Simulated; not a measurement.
# Changed inputs in constrained RPA: NiI2 (1T sheet), part 2 of 2

What does U in NiI2 (1T sheet) depend on besides the window?

Constrained RPA on PBE, plane waves, PAW.

So far. Step 3 (Changed: 3×3×1 mesh): On the Ni eg shell, screening brings the on-site interaction from 11.5 eV down to U = 2.22 eV. Step 4 (Changed: accuracy low): On the Ni eg shell, screening brings the on-site interaction from 11.6 eV down to U = 2.24 eV.

**6. Changed: more bands than orbitals**

The input, input.yaml:

```yaml
crystal:
  lattice:
    - [2.72826232, 0.0, -2.72826232]
    - [-2.72826232, 2.72826232, 0.0]
    - [17.69777555, 17.69777555, 17.69777555]
  atoms:
    - { symbol: Ni, position: [0.0, 0.0, 0.3168766563] }
    - { symbol: I, position: [0.3333333333, 0.6666666667, 0.3661364786] }
    - { symbol: I, position: [0.6666666667, 0.3333333333, 0.2676168339] }
  periodic: [true, true, false]
kpoints:
  mp_grid: { grid: [6, 6, 1] }
hamiltonian:
  xc: pbe
scf:
  occupations: { method: gaussian, width: 0.08 }
  n_extra_bands: 19
  max_iter: 150
  lower_state_search: "off"
output:
  crpa:
    kmesh: [6, 6, 1]
    target_bands: [v1, c2]
    projections: [{ species: Ni, l: d, shell: 3, orbitals: [dz2, dx2-y2] }]
```

Run with:

```sh
$ dft run input.yaml --threads 4 --pin off --max-ram 14745MiB --backend cpu --events-out ev --progress --plain --runs-dir out
```

Numbers of over 12 decimals in the logs are rounded to 6 here.

The log of the run:

```text
Error: invalid value for `output.crpa.projections`: 2 orbital(s) selected but the target window spans 3 band(s); name one orbital per band of it
```

Elapsed: 0.06 s, on 4 threads of Arm Neoverse V1, shared host; peak memory 0.078 GiB.

The program refused the input before any cycle.

The program's message: “Error: invalid value for `output.crpa.projections`: 2 orbital(s) selected but the target window spans 3 band(s); name one orbital per band of it”

The fault put into this input: more bands than orbitals.

**7. Changed: strain -3%**

The cell differs from the one that the last finished run ended in (a 3.858 → 3.743 Å, b 3.858 → 3.743 Å).

input.yaml, the sections that differ from step 6:

```yaml
crystal:
  lattice:
    - [2.6464144504, 0.0, -2.6464144504]
    - [-2.6464144504, 2.6464144504, 0.0]
    - [17.69777555, 17.69777555, 17.69777555]
  atoms:
    - { symbol: Ni, position: [0.0, 0.0, 0.3168766563] }
    - { symbol: I, position: [0.3333333333, 0.6666666667, 0.3661364786] }
    - { symbol: I, position: [0.6666666667, 0.3333333333, 0.2676168339] }
  periodic: [true, true, false]
output:
  crpa:
    kmesh: [6, 6, 1]
    target_bands: [v1, c1]
    projections: [{ species: Ni, l: d, shell: 3, orbitals: [dz2, dx2-y2] }]
  local_orbitals:
    kmesh: [12, 12, 1]
    orbitals: [{ species: Ni, l: d, shell: 3, orbitals: [dz2, dx2-y2] }]
    window: { bands: [v1, c1] }
    seedname: lo
# kpoints, hamiltonian, scf: as in step 6
```

The log of the run:

```text
[...]
Crystal: 3 atoms, lattice volume = 371.840 Å³
Basis set: ecut = 420 eV, 7303 PW (Γ)
Bands: 45, of which v1, the nominal top of the filled ones, is band 26 counted from 1 (25 counted from 0)
Symmetry: 12 space group operations
[...]
k-points: 7 of 36
[...]
the weakly bound empty levels are not read free of the cell's end (no_gap_told)
[...]
χ-basis size per q: N_G = 1314..1379
[...]
Site 0, 3D, 2 of 5 d orbitals (Wannier functions 1, 2; wannier90's mr 1, 4):
      screened: U = 2.2612 eV, U' = 1.7061 eV, J = 0.2776 eV
      screened, to within: U = 4.6e-3 eV, U' = 4.6e-3 eV, J = 4.9e-4 eV
      bare: V = 11.3681 eV, V' = 10.4501 eV, J = 0.4590 eV
[...]
[key lines of the parts left out:]
SCF converged after 8 iterations
Free energy (F): -20865.532823 eV
Fermi energy:    -4.690094 eV
```

Elapsed: 5.4 min, on 4 threads; peak memory 2.1 GiB; 21 min of CPU time.

Numbers from this step:

| Property | Result |
| --- | --- |
| U | 2.261 eV |
| U prime (inter-orbital) | 1.706 eV |
| J | 0.2776 eV |
| bare V | 11.37 eV |
| bare J | 0.4590 eV |
| stated bound on U | 0.004531 eV |
| U over bare V | 0.1989 |
| electrons in the window | 2.000 |
| head of the constrained inverse dielectric matrix | 0.5661 |
| least eigenvalue of the projection's overlap | 0.3353 |
| target functions | 2 |
| bands in the sums | 54 |
| r.m.s. miss of the model bands | 9.68e-4 eV |
| width of the target bands | 1.143 eV |
| weight of the projected orbitals in the window | 0.5053 |

On the Ni eg shell, screening brings the on-site interaction from 11.4 eV down to U = 2.26 eV.

**8. Changed: strain +3%**

The cell differs from the one that the last finished run ended in (a 3.743 → 3.974 Å, b 3.743 → 3.974 Å).

Edit input.yaml of step 7 so:

```diff
@@ -2,4 +2,4 @@
   lattice:
-    - [2.6464144504, 0.0, -2.6464144504]
-    - [-2.6464144504, 2.6464144504, 0.0]
+    - [2.8101101896, 0.0, -2.8101101896]
+    - [-2.8101101896, 2.8101101896, 0.0]
     - [17.69777555, 17.69777555, 17.69777555]
```

The log of the run:

```text
[...]
Crystal: 3 atoms, lattice volume = 419.263 Å³
Basis set: ecut = 420 eV, 8251 PW (Γ)
Bands: 45, of which v1, the nominal top of the filled ones, is band 26 counted from 1 (25 counted from 0)
Symmetry: 12 space group operations
[...]
k-points: 7 of 36
[...]
the weakly bound empty levels are not read free of the cell's end (no_gap_told)
[...]
χ-basis size per q: N_G = 1494..1530
[...]
Site 0, 3D, 2 of 5 d orbitals (Wannier functions 1, 2; wannier90's mr 1, 4):
      screened: U = 2.1925 eV, U' = 1.6257 eV, J = 0.2834 eV
      screened, to within: U = 5.2e-3 eV, U' = 5.2e-3 eV, J = 5.2e-4 eV
      bare: V = 11.7568 eV, V' = 10.7985 eV, J = 0.4792 eV
[...]
[key lines of the parts left out:]
SCF converged after 10 iterations
Free energy (F): -20865.545448 eV
Fermi energy:    -5.045749 eV
```

It took 3.7 min on 4 threads; peak memory 2.6 GiB; 14 min of CPU time.

This step gave:

```
U                                                 : 2.192 eV
U prime (inter-orbital)                           : 1.626 eV
J                                                 : 0.2834 eV
bare V                                            : 11.76 eV
bare J                                            : 0.4792 eV
stated bound on U                                 : 0.005105 eV
U over bare V                                     : 0.1865
electrons in the window                           : 2.000
head of the constrained inverse dielectric matrix : 0.5655
least eigenvalue of the projection's overlap      : 0.3939
target functions                                  : 2
bands in the sums                                 : 54
r.m.s. miss of the model bands                    : 3.55e-4 eV
width of the target bands                         : 0.7219 eV
weight of the projected orbitals in the window    : 0.5387
```

On the Ni eg shell, screening brings the on-site interaction from 11.8 eV down to U = 2.19 eV.

**9. Side by side**

Times are wall times on 4 threads of Arm Neoverse V1, shared host, good to a factor of about two.

```csv
run,bare V (eV),U (eV),J (eV),bound on U (eV),width (eV),time
target window,11.59,2.242,0.282,0.0048,0.91,5.6 min
3×3×1 mesh,11.51,2.221,0.278,0.0053,0.91,87 s
accuracy low,11.59,2.240,0.280,0.0735,0.91,3.9 min
strain -3%,11.37,2.261,0.278,0.0045,1.14,5.4 min
strain +3%,11.76,2.192,0.283,0.0051,0.72,3.7 min
```

**10. What came out**

| Item | Value |
| --- | --- |
| target window | U 2.24 eV, J 0.28 eV |
| 3×3×1 mesh | U 2.22 eV, J 0.28 eV |
| accuracy low | U 2.24 eV, J 0.28 eV |
| strain -3% | U 2.26 eV, J 0.28 eV |
| strain +3% | U 2.19 eV, J 0.28 eV |

**Reading.** 3×3×1 mesh moves U by −0.02 eV at 0.26 times the time. Accuracy low moves U by −0.002 eV (within the solver's bounds, for the mean over orbitals). Strain -3% moves U by +0.02 eV. Strain +3% moves U by −0.05 eV. The printed bound covers the solver alone, not the mesh, and no denser mesh than the base was run. The parent state is non-magnetic and the interaction static (zero frequency); U depends on the window and the orbitals, so it belongs to this model alone.

[Paths, hosts, dates, memory and timing lines, banners, echoed tables and standing remarks are left out of the program output.]

[Logs are printed without paths, hosts, clocks, repeated set-up lines and the standing remarks that a program may print on its own settings, such as how far it seeks lower states.]

[Runs of the session that timed out or met a known fault of the program may be left out.]

[Hosts, paths, dates, database ids (printed as entryN), source tags and the programs' standing remarks are cut or masked in the printed files.]
